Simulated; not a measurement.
## CrTe2 monolayer (2H): vibrational entropy S against temperature, fitted and tested on a withheld row

System: CrTe2 monolayer (2H), 1 Cr and 2 Te in the cell. Cell as run: a = 3.482, b = 3.482, c = 31.000 Å, angles 90.0, 90.0, 120.0°, 3 atoms. From the study “Lattice dynamics of CrTe2 monolayer (2H)”.

Method: DFT PBE, scalar-relativistic, plane waves, PAW. Settings shared by all rows: cutoff 420 eV, 12×12×1 k-mesh, 6×6×1 q-mesh, fixed occupations. Values taken over the cell's volume include its vacuum. The program's warnings: phonon interpolation lacks quadrupole term and symmetry narrowed by fft grid. Without the field, the optical modes at Γ span 103 to 331 cm⁻¹. The phonon runs are without spin polarisation, although Cr often carries a moment. In a sheet or slab the interpolated bending branch near Γ is rough, since the rotational sum rule isn't imposed. Spin-orbit coupling is left out, which can matter for the heavy elements here. The starting cell was built on a prototype and not taken from a measurement. These are harmonic frequencies at zero temperature: anharmonic shifts, linewidths and thermal expansion are left out.

Harmonic thermodynamic functions per atom, from the density of states. Interpolated from a 6×6×1 q mesh.

Computed values, one withheld:

| temperature (K) | vibrational entropy S (J/mol-atom/K) |
| --- | --- |
| 0 | 0.00 |
| 100 | 13.50 |
| 200 | 26.88 |
| 300 | 36.08 |
| 400 | 42.92 |
| 500 | 48.33 |
| 600 | 52.78 |
| 700 | 56.58 |
| 800 | 59.87 |
| 900 | 62.78 |
| 1000 | ? |

Q: What vibrational entropy S should the row at temperature = 1000 K hold? Fit a suitable law to the other rows.

**Law.** At high temperature the harmonic entropy is S = 3R [ln(T/θ₀) + 1] + b/T², with kθ₀ the geometric mean of ħω, so S − 3R ln T is a straight line in 1/T² (3R = 24.943 J/(mol K), T in K). Only rows from 300 K up are used. In symbols, S − 3R ln T = c0 + c1 (10⁴/T²), with vibrational entropy S in J/mol-atom/K.

**Fit.** Least squares on 7 rows: the means are 0.0413953 for 10⁴/T² and -106.682 for S − 3R ln T; the sums about the means are Sxx = 0.00744136 and Sxy = 0.0527706. So c1 = Sxy/Sxx = 7.0915 and c0 = -106.682 − c1 × 0.0413953 = -106.975.

```csv
temperature (K),10⁴/T²,S − 3R ln T,computed,fit,computed − fit
300,0.11111,-106.1917,36.08,36.085,-0.005
400,0.0625,-106.5275,42.92,42.916,0.004
500,0.04,-106.6835,48.33,48.322,0.008
600,0.027778,-106.7812,52.78,52.783,-0.003
700,0.020408,-106.8262,56.58,56.576,0.004
800,0.015625,-106.8669,59.87,59.873,-0.003
900,0.012346,-106.8949,62.78,62.787,-0.007
```

The intercept is 3R (1 − ln θ₀), so θ₀ = exp(1 − c0/3R) = 198 K, or 138 cm⁻¹.

**Prediction.** At temperature = 1000 K, 10⁴/T² = 0.01, the fit gives S − 3R ln T = -106.9041, so the law predicts 65.399 J/mol-atom/K. The computed value is 65.39 J/mol-atom/K, 0.009 below the prediction (under 0.1 % of it). The row lies beyond the fitted rows, so this is an extrapolation.

Cost of the run (DFPT phonons, PBE, CrTe2, 3 atoms, k-mesh 12×12×1, cutoff 420 eV, q-mesh 6×6×1): 5.7 min of wall time on 8 threads of Intel Xeon 6975P-C (Granite Rapids), shared host.

[Logs are printed without paths, hosts, clocks, repeated set-up lines and the standing remarks that a program may print on its own settings, such as how far it seeks lower states.]

[Hosts, paths, dates, database ids (printed as entryN), source tags and the programs' standing remarks are cut or masked in the printed files.]
